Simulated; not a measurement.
# Simulated STM of Ta(110)-(2x2)-La surface alloy, part 3 of 4

What would an STM show on Ta(110)-(2x2)-La surface alloy at several biases?

Plane-wave DFT, PBE, built-in PAW (the session's first sound run).

So far, work function, upper face (eV): step 2 (relaxation) 3.08; step 3 (images and spectra) 3.08.

## (4) Another functional: hamiltonian.xc = "r2scan"

This step: plane-wave DFT, r2SCAN, built-in PAW; Tersoff-Hamann images, but for the change named below.

The geometry is kept and the functional is r2SCAN; other changes against the main runs: but for the change named below files and cutoff 420 → 500.

Contents of input.yaml:

```yaml
crystal:
  lattice:
    - [5.7330881731, 0.0, 0.0]
    - [1.911029391, 5.4052073657, 0.0]
    - [0.0, 0.0, 24.9135703372]
  atoms:
    - { symbol: Ta, position: [0.0, 0.0, 0.3411795212] }
    - { symbol: Ta, position: [0.0, 0.5, 0.3411795212] }
    - { symbol: Ta, position: [0.5, 0.0, 0.3411795212] }
    - { symbol: Ta, position: [0.5, 0.5, 0.3411795212] }
    - { symbol: Ta, position: [0.25, 0.25, 0.435125247] }
    - { symbol: Ta, position: [0.25, 0.75, 0.435125247] }
    - { symbol: Ta, position: [0.75, 0.25, 0.435125247] }
    - { symbol: Ta, position: [0.75, 0.75, 0.435125247] }
    - { symbol: Ta, position: [-0.0007770097, -0.0007770097, 0.5276790723] }
    - { symbol: Ta, position: [0.0027867234, 0.4972132766, 0.5315970958] }
    - { symbol: Ta, position: [0.4972132766, 0.0027867234, 0.5315970958] }
    - { symbol: Ta, position: [0.5007770097, 0.5007770097, 0.5276790723] }
    - { symbol: Ta, position: [0.25, 0.25, 0.621477988] }
    - { symbol: Ta, position: [0.25, 0.75, 0.6150908396] }
    - { symbol: Ta, position: [0.75, 0.25, 0.6150908396] }
    - { symbol: La, position: [0.75, 0.75, 0.659393967] }
kpoints:
  mp_grid: { grid: [12, 12, 1] }
hamiltonian:
  xc: r2scan
scf:
  occupations: { method: fermi_dirac, width: 0.05 }
  convergence: { dr2_threshold: 1.0e-09 }
  n_extra_bands: 31
efield:
  axis: 3
  dipole_correction: true
  ramp_position: 0.97
  ramp_width: 0.06
output:
  band_densities: [{ e_range: [-0.7, 0] }, { e_range: [0, 0.7] }]
  write_potential: true
  write_density: true
  volumetric_format: npy
```

On the command line:

```bash
$ dft run input.yaml --threads 4 --pin off --max-ram 12288MiB --backend cpu --events-out ev --progress --plain --runs-dir out
```

Numbers of over 12 decimals in the logs are rounded to 6 here.

The program printed:

```text
[...]
Crystal: 16 atoms, lattice volume = 772.035 Å³
Basis set: ecut = 500 eV, 19599 PW (Γ), exchange–correlation on 180×180×768 points (64 copies of the dense FFT grid, shifted against one another)
Bands: 134, of which v1, the nominal top of the filled ones, is band 103 counted from 1 (102 counted from 0)
Symmetry: 4 space group operations
[...]
k-points: 43 of 144
[...]
SCF iter   1: F=—  HF=-155420.105114 eV  |F-HF|=—  |Δ(HF+E_count)|=         —  Δρ=7.50e-3  dr2=4.58e0  dr2_τ=2.74e-1  ethr=1.77e-3  p=0.261 e·Å  D=6.11e-2 V/Å  ΔV_dip=-1.52 eV  dr2_dipole=1.08e-1  V_vac-E_F(+/−)=3.56/5.08 eV  ⟨swp⟩=9.7  Hψ=27991  notcnv=0  defer=405
[...]
SCF iter  11: F=-155420.205607 eV  HF=-155420.205607 eV  |F-HF|=8.73e-11  |Δ(HF+E_count)|=  7.86e-10  Δρ=1.19e-7  dr2=4.05e-10  dr2_τ=9.40e-12  ethr=1.00e-12  p=0.310 e·Å  D=7.27e-2 V/Å  ΔV_dip=-1.81 eV  dr2_dipole=6.93e-11  V_vac-E_F(+/−)=3.10/4.92 eV  ⟨swp⟩=17.7  Hψ=24692  notcnv=0
SCF 1 converged in 11 iterations: F = -155420.205607 eV  dr2 = 4.05e-10
[...]
SCF converged after 11 iterations
Free energy (F): -155420.205607 eV
[...]
Internal energy: -155420.050692 eV  (E = F + TS)
E sigma→0 (E₀):  -155420.128150 eV
Entropy (-TS):   -0.154915 eV (-9.682 meV/atom)
Fermi energy:    4.726458 eV
Dipole field:    D = 0.072743 V/Å  (p = 0.310360 e·Å, saw-weighted, corrected)
Work function:   Φ+ = 3.1041 eV   Φ− = 4.9164 eV
[...]
--- Band table (eV; the first three rows and the last of 43) ---
  k-point 0: bands = [... 99 lower, 4.8024, 4.9540, 5.0266, 5.1497, 5.3520, 5.4656, 5.6740, 5.8286, ... 27 higher]
  k-point 1: bands = [... 99 lower, 4.8179, 4.8752, 4.9727, 5.1317, 5.3436, 5.3992, 5.5648, 5.7195, ... 27 higher]
  k-point 2: bands = [... 99 lower, 4.6670, 4.7585, 4.8861, 5.0409, 5.1711, 5.2298, 5.3681, 5.4770, ... 27 higher]
  k-point 42: bands = [... 99 lower, 4.5141, 4.6898, 4.8294, 4.9205, 4.9434, 5.0757, 5.0929, 5.1051, ... 27 higher]
--- Band densities, each state counted as filled ---
  window                                       electrons  max residual (eV)  cut levels
  e_range: [-0.7, 0]                           15.972222             4.1e-6           0
  e_range: [0, 0.7]                            11.097222             4.8e-4           0
```

Run time: 3.5 min. Hardware: 4 threads of Intel Xeon Platinum 8488C (Sapphire Rapids), shared host; peak memory 8.2 GiB.

Numbers from this step:

| Item | Value |
| --- | --- |
| energy at zero smearing | -155420.1281 eV |
| work function, upper face | 3.104 eV |
| work function, lower face | 4.916 eV |
| dipole along the normal | 0.3104 e·Å |
| decay constant at -0.7 V | 0.9975 Å⁻¹ |
| decay constant at +0.7 V | 0.9002 Å⁻¹ |
| step between the vacuum levels | -1.812 eV |

Tip height over the top atom over a1 and a2. Constant current at the density 8.465e-05 e/Å^3, sample bias -0.7 V.

Ten even steps from '_' (3.15 Å) to '@' (3.57 Å):
```
@@@@@@@@@@@@@@@@@@%%%%####************####%%%%
%%@@@@@@@@@@@@@@@@%%%%##****++++==++++****##%%
%%%%@@@@@@@@@@@@@@%%%%##**++==------====++**##
##%%@@@@@@@@@@@@@@%%%%##**==--::....::--==**##
##%%%%@@@@@@@@@@@@%%%%##++==--..____..::==++**
##%%%%@@@@@@@@@@@@%%%%##**==--..______..--++**
**##%%@@@@@@@@@@@@@@%%##**++--::______..--==**
**##%%@@@@@@@@@@@@@@%%##**++==--::....::--++**
####%%@@@@@@@@@@@@@@%%%%##**++==--------==++**
##%%%%@@@@@@@@@@@@@@@@%%%%##**++++======++****
##%%%%@@@@@@@@@@@@@@@@@@%%%%##******++******##
%%%%%%@@@@@@@@@@@@@@@@@@@@%%%%################
%%%%%%@@@@@@@@@@@@@@@@@@@@@@%%%%%%%%%%%%%%%%%%
%%%%@@@@@@@@@@@@@@@@@@@@@@@@@@@@@@%%%%%%%%%%%%
@@@@@@@@@@@@@@@@@@@@@@@@@@@@@@@@@@@@@@@@@@@@@@
@@@@@@@@@@@@@@@@@@@@@@@@@@@@@@@@@@@@@@@@@@@@@@
@@@@@@@@@@@@@@@@@@@@@@@@@@@@@@@@@@@@@@@@@@@@@@
@@@@@@@@@@@@@@@@@@@@@@@@@@@@@@@@@@@@@@@@@@@@@@
@@@@@@@@@@@@@@@@@@@@@@@@@@@@@@@@@@@@@@@@@@@@@@
@@@@@@@@@@@@@@@@@@@@@@@@@@@@@@@@@@@@@@@@@@@@@@
@@@@@@@@@@@@@@@@@@@@%%%%%%%%%%%%%%%%%%@@@@@@@@
@@@@@@@@@@@@@@@@@@%%%%%%%%%%######%%%%%%%%@@@@
@@@@@@@@@@@@@@@@@@%%%%%%######****######%%%%@@
```
Columns: a1 from 0 to 0.978; rows upwards: a2 from 0 to 0.978.

Tip height over the top atom over a1 and a2. Constant current at the density 1.294e-04 e/Å^3, sample bias +0.7 V.

Values in Å, 12 rows by 16 columns, each cell a mean:
```
3.43 3.48 3.53 3.57 3.58 3.59 3.57 3.54 3.49 3.43 3.39 3.34 3.32 3.32 3.35 3.39
3.39 3.45 3.51 3.54 3.56 3.56 3.54 3.49 3.43 3.35 3.27 3.21 3.19 3.21 3.27 3.34
3.39 3.45 3.50 3.53 3.54 3.53 3.50 3.45 3.38 3.28 3.18 3.10 3.09 3.15 3.24 3.33
3.42 3.48 3.52 3.54 3.54 3.52 3.48 3.42 3.35 3.26 3.17 3.10 3.10 3.17 3.27 3.36
3.47 3.52 3.55 3.56 3.55 3.53 3.49 3.42 3.36 3.29 3.24 3.21 3.22 3.27 3.35 3.42
3.53 3.56 3.59 3.59 3.58 3.55 3.52 3.46 3.41 3.36 3.34 3.34 3.36 3.39 3.44 3.49
3.57 3.60 3.62 3.62 3.61 3.59 3.56 3.52 3.48 3.44 3.43 3.44 3.45 3.48 3.52 3.55
3.60 3.62 3.64 3.65 3.64 3.62 3.60 3.57 3.54 3.51 3.50 3.50 3.51 3.53 3.56 3.58
3.61 3.63 3.64 3.65 3.65 3.65 3.63 3.61 3.58 3.56 3.54 3.53 3.54 3.55 3.57 3.59
3.58 3.61 3.63 3.65 3.65 3.65 3.64 3.62 3.60 3.57 3.55 3.53 3.53 3.53 3.54 3.56
3.54 3.57 3.60 3.62 3.64 3.64 3.63 3.61 3.58 3.55 3.53 3.50 3.48 3.48 3.49 3.51
3.47 3.52 3.56 3.59 3.61 3.61 3.60 3.57 3.54 3.50 3.46 3.43 3.40 3.40 3.41 3.44
```
Columns: a1 from 0 to 0.978; rows upwards: a2 from 0 to 0.978.

The work function comes to 3.10 eV, +0.03 eV from the first level.

## (5) Another functional: hamiltonian.xc = "rpbe"

This step: plane-wave DFT, RPBE, built-in PAW; Tersoff-Hamann images, but for the change named below.

The geometry is kept and the functional is RPBE; other changes against the main runs: but for the change named below files.

input.yaml, as its differences from that of step 4:

```diff
@@ -25,3 +25,3 @@
 hamiltonian:
-  xc: r2scan
+  xc: rpbe
 scf:
```

The program printed:

```text
[...]
Crystal: 16 atoms, lattice volume = 772.035 Å³
Basis set: ecut = 420 eV, 15131 PW (Γ)
Bands: 134, of which v1, the nominal top of the filled ones, is band 103 counted from 1 (102 counted from 0)
Symmetry: 4 space group operations
[...]
k-points: 43 of 144
[...]
SCF iter   1: F=—  HF=-155423.855699 eV  |F-HF|=—  |Δ(HF+E_count)|=         —  Δρ=4.88e-3  dr2=1.83e0  ethr=1.77e-3  p=0.261 e·Å  D=6.11e-2 V/Å  ΔV_dip=-1.52 eV  dr2_dipole=1.06e-2  V_vac-E_F(+/−)=3.33/4.85 eV  ⟨swp⟩=9.1  Hψ=27262  notcnv=0  defer=387
[...]
SCF iter  10: F=-155423.784613 eV  HF=-155423.784613 eV  |F-HF|=8.73e-11  |Δ(HF+E_count)|=   2.94e-9  Δρ=1.89e-7  dr2=5.77e-10  ethr=1.00e-12  p=0.295 e·Å  D=6.92e-2 V/Å  ΔV_dip=-1.72 eV  dr2_dipole=5.87e-11  V_vac-E_F(+/−)=2.97/4.69 eV  ⟨swp⟩=19.2  Hψ=26098  notcnv=0
SCF 1 converged in 10 iterations: F = -155423.784613 eV  dr2 = 5.77e-10
[...]
SCF converged after 10 iterations
Free energy (F): -155423.784613 eV
[...]
Internal energy: -155423.621754 eV  (E = F + TS)
E sigma→0 (E₀):  -155423.703184 eV
Entropy (-TS):   -0.162859 eV (-10.179 meV/atom)
Fermi energy:    4.922047 eV
Dipole field:    D = 0.069148 V/Å  (p = 0.295023 e·Å, saw-weighted, corrected)
Work function:   Φ+ = 2.9654 eV   Φ− = 4.6881 eV
[...]
--- Band table (eV; the first three rows and the last of 43) ---
  k-point 0: bands = [... 99 lower, 5.0241, 5.1726, 5.1977, 5.2914, 5.4754, 5.6950, 5.8892, 5.9916, ... 27 higher]
  k-point 1: bands = [... 99 lower, 5.0187, 5.0694, 5.1656, 5.2784, 5.4804, 5.6296, 5.7729, 5.9088, ... 27 higher]
  k-point 2: bands = [... 99 lower, 4.8633, 4.9539, 5.0774, 5.1939, 5.3751, 5.4617, 5.5751, 5.6677, ... 27 higher]
  k-point 42: bands = [... 99 lower, 4.6899, 4.8827, 4.9966, 5.0605, 5.0905, 5.2354, 5.2493, 5.2574, ... 27 higher]
--- Band densities, each state counted as filled ---
  window                                       electrons  max residual (eV)  cut levels
  e_range: [-0.7, 0]                           17.111111             4.7e-6           0
  e_range: [0, 0.7]                            11.847222             4.8e-4           0
```

Run time: 2 min. Hardware: 4 threads; peak memory 5.6 GiB; 8 min of CPU time.

This step gave:

```
energy at zero smearing        : -155423.7032 eV
work function, upper face      : 2.965 eV
work function, lower face      : 4.688 eV
dipole along the normal        : 0.2950 e·Å
decay constant at -0.7 V       : 0.9330 Å⁻¹
decay constant at +0.7 V       : 0.8319 Å⁻¹
step between the vacuum levels : -1.723 eV
```

Tip height over the top atom over a1 and a2. Constant current at the density 1.014e-04 e/Å^3, sample bias -0.7 V.

Values in Å, 12 rows by 16 columns, each cell a mean:
```
3.52 3.54 3.55 3.55 3.55 3.54 3.52 3.50 3.46 3.43 3.40 3.39 3.40 3.42 3.45 3.48
3.49 3.52 3.54 3.55 3.56 3.55 3.53 3.50 3.45 3.40 3.35 3.31 3.31 3.34 3.39 3.44
3.47 3.51 3.54 3.55 3.56 3.55 3.53 3.50 3.45 3.39 3.33 3.27 3.25 3.29 3.35 3.41
3.47 3.51 3.53 3.55 3.56 3.55 3.54 3.52 3.47 3.42 3.36 3.31 3.28 3.30 3.34 3.40
3.47 3.50 3.53 3.55 3.55 3.55 3.55 3.53 3.50 3.46 3.42 3.38 3.36 3.36 3.39 3.42
3.48 3.50 3.52 3.54 3.55 3.55 3.55 3.54 3.52 3.50 3.48 3.46 3.44 3.44 3.45 3.46
3.50 3.51 3.51 3.52 3.53 3.54 3.54 3.54 3.54 3.54 3.53 3.52 3.51 3.51 3.50 3.50
3.52 3.52 3.51 3.51 3.51 3.52 3.53 3.54 3.55 3.55 3.55 3.55 3.54 3.54 3.54 3.53
3.54 3.53 3.51 3.50 3.50 3.51 3.52 3.53 3.55 3.55 3.56 3.56 3.56 3.56 3.55 3.55
3.55 3.54 3.52 3.51 3.50 3.51 3.51 3.52 3.53 3.54 3.55 3.55 3.55 3.55 3.55 3.55
3.55 3.54 3.54 3.53 3.52 3.52 3.51 3.51 3.51 3.52 3.52 3.52 3.53 3.53 3.54 3.54
3.54 3.54 3.55 3.54 3.54 3.53 3.52 3.50 3.49 3.48 3.47 3.47 3.48 3.49 3.51 3.52
```
Columns: a1 from 0 to 0.95; rows upwards: a2 from 0 to 0.95.

Tip height over the top atom over a1 and a2. Constant current at the density 1.935e-04 e/Å^3, sample bias +0.7 V.

Values in Å, 12 rows by 16 columns, each cell a mean:
```
3.44 3.47 3.51 3.54 3.56 3.56 3.55 3.53 3.48 3.44 3.40 3.37 3.36 3.36 3.37 3.40
3.42 3.47 3.50 3.53 3.54 3.54 3.53 3.50 3.45 3.39 3.33 3.29 3.27 3.29 3.32 3.37
3.43 3.47 3.51 3.52 3.53 3.53 3.51 3.48 3.42 3.36 3.29 3.24 3.21 3.24 3.30 3.37
3.45 3.50 3.52 3.54 3.53 3.52 3.50 3.46 3.41 3.36 3.30 3.26 3.24 3.27 3.32 3.39
3.48 3.52 3.55 3.56 3.55 3.53 3.50 3.46 3.42 3.38 3.35 3.33 3.32 3.34 3.38 3.43
3.52 3.55 3.57 3.58 3.57 3.55 3.52 3.48 3.44 3.42 3.40 3.40 3.41 3.43 3.45 3.48
3.56 3.58 3.59 3.60 3.59 3.58 3.55 3.52 3.49 3.47 3.47 3.47 3.48 3.50 3.52 3.54
3.58 3.60 3.61 3.61 3.61 3.60 3.58 3.56 3.54 3.52 3.51 3.51 3.52 3.53 3.55 3.56
3.58 3.60 3.61 3.61 3.61 3.61 3.60 3.59 3.57 3.55 3.54 3.53 3.53 3.54 3.55 3.56
3.56 3.58 3.59 3.61 3.61 3.61 3.61 3.60 3.58 3.56 3.55 3.53 3.52 3.52 3.52 3.54
3.52 3.54 3.57 3.59 3.60 3.60 3.60 3.58 3.56 3.55 3.53 3.51 3.49 3.48 3.48 3.49
3.47 3.51 3.54 3.56 3.58 3.59 3.58 3.56 3.53 3.50 3.48 3.46 3.44 3.43 3.43 3.45
```
Columns: a1 from 0 to 0.95; rows upwards: a2 from 0 to 0.95.

The work function comes to 2.97 eV, -0.11 eV from the first level.

## (6) A changed input

This step: plane-wave DFT, PBE, built-in PAW; Tersoff-Hamann images.

A run with a changed input: it repeats the earlier run that gave the images with kpoints.mp_grid.grid from [12, 12, 1] to [3, 3, 1]; its output block differs too.

input.yaml, as its differences from that of step 5:

```diff
@@ -23,5 +23,5 @@
 kpoints:
-  mp_grid: { grid: [12, 12, 1] }
+  mp_grid: { grid: [3, 3, 1] }
 hamiltonian:
-  xc: rpbe
+  xc: pbe
 scf:
```

The program printed:

```text
[...]
Crystal: 16 atoms, lattice volume = 772.035 Å³
Basis set: ecut = 420 eV, 15131 PW (Γ)
Bands: 134, of which v1, the nominal top of the filled ones, is band 103 counted from 1 (102 counted from 0)
Symmetry: 4 space group operations
[...]
k-points: 4 of 9
[...]
SCF iter   1: F=—  HF=-155225.311764 eV  |F-HF|=—  |Δ(HF+E_count)|=         —  Δρ=5.10e-3  dr2=1.95e0  ethr=1.77e-3  p=0.261 e·Å  D=6.11e-2 V/Å  ΔV_dip=-1.52 eV  dr2_dipole=2.72e-2  V_vac-E_F(+/−)=3.43/4.95 eV  ⟨swp⟩=9.5  Hψ=2655  notcnv=0  defer=30
[...]
SCF iter  11: F=-155225.234138 eV  HF=-155225.234138 eV  |F-HF|=5.24e-10  |Δ(HF+E_count)|=   5.76e-9  Δρ=2.20e-7  dr2=7.80e-10  ethr=1.00e-12  p=0.293 e·Å  D=6.87e-2 V/Å  ΔV_dip=-1.71 eV  dr2_dipole=6.11e-12  V_vac-E_F(+/−)=3.11/4.82 eV  ⟨swp⟩=26.2  Hψ=2734  notcnv=0
SCF 1 converged in 11 iterations: F = -155225.234138 eV  dr2 = 7.80e-10
[...]
SCF converged after 11 iterations
Free energy (F): -155225.234138 eV
[...]
Internal energy: -155225.048319 eV  (E = F + TS)
E sigma→0 (E₀):  -155225.141228 eV
Entropy (-TS):   -0.185819 eV (-11.614 meV/atom)
Fermi energy:    4.793602 eV
Dipole field:    D = 0.068704 V/Å  (p = 0.293127 e·Å, saw-weighted, corrected)
Work function:   Φ+ = 3.1055 eV   Φ− = 4.8171 eV
[...]
--- Band table (eV) ---
  k-point 0: bands = [... 99 lower, 4.9339, 5.0656, 5.0829, 5.1845, 5.3633, 5.6069, 5.8204, 5.8785, ... 27 higher]
  k-point 1: bands = [... 99 lower, 4.4643, 4.5635, 4.5888, 4.7359, 4.7575, 4.7865, 4.8424, 5.0777, ... 27 higher]
  k-point 2: bands = [... 99 lower, 4.6300, 4.8540, 4.9655, 4.9688, 5.0090, 5.0108, 5.1541, 5.2317, ... 27 higher]
  k-point 3: bands = [... 99 lower, 4.3231, 4.3695, 4.4794, 4.5140, 4.6031, 4.6294, 4.7082, 4.9124, ... 27 higher]
--- Band densities, each state counted as filled ---
  window                                       electrons  max residual (eV)  cut levels
  e_range: [-0.7, 0]                           18.222222             3.6e-6           0
  e_range: [0, 0.7]                            11.111111             9.6e-5           0
```

Wall time 14 s (4 threads); peak memory 2.1 GiB.

```tsv
quantity	this run	earlier run	difference
work function, upper face (eV)	3.105	3.075	0.030
work function, lower face (eV)	4.817	4.805	0.012
dipole along the normal (e·Å)	0.2931	0.2963	-0.0031
decay constant at -0.7 V (Å⁻¹)	0.9863	0.9668	0.019
corrugation at -0.7 V, setpoint from 3.5 Å (Å)	0.2744	0.3391	-0.065
decay constant at +0.7 V (Å⁻¹)	0.8847	0.8656	0.019
corrugation at +0.7 V, setpoint from 3.5 Å (Å)	0.5153	0.4050	0.11
```

What moves beyond 0.01 in its unit (for the dipole 0.5 % and 5e-5 e·Å, for corrugations under 0.1 Å a tenth of their size): corrugation at +0.7 V, setpoint from 3.5 Å (+0.11 Å), corrugation at -0.7 V, setpoint from 3.5 Å (-0.0648 Å), work function, upper face (+0.0304 eV), dipole along the normal (-0.00314 e·Å) and decay constant at -0.7 V (+0.0195 Å⁻¹), among others.

The change shows in the results, which are not taken further.

[end of part 3 of 4]

[Logs are printed without paths, hosts, clocks, repeated set-up lines and the standing remarks that a program may print on its own settings, such as how far it seeks lower states.]

[Hosts, paths, dates, database ids (printed as entryN), source tags and the programs' standing remarks are cut or masked in the printed files.]
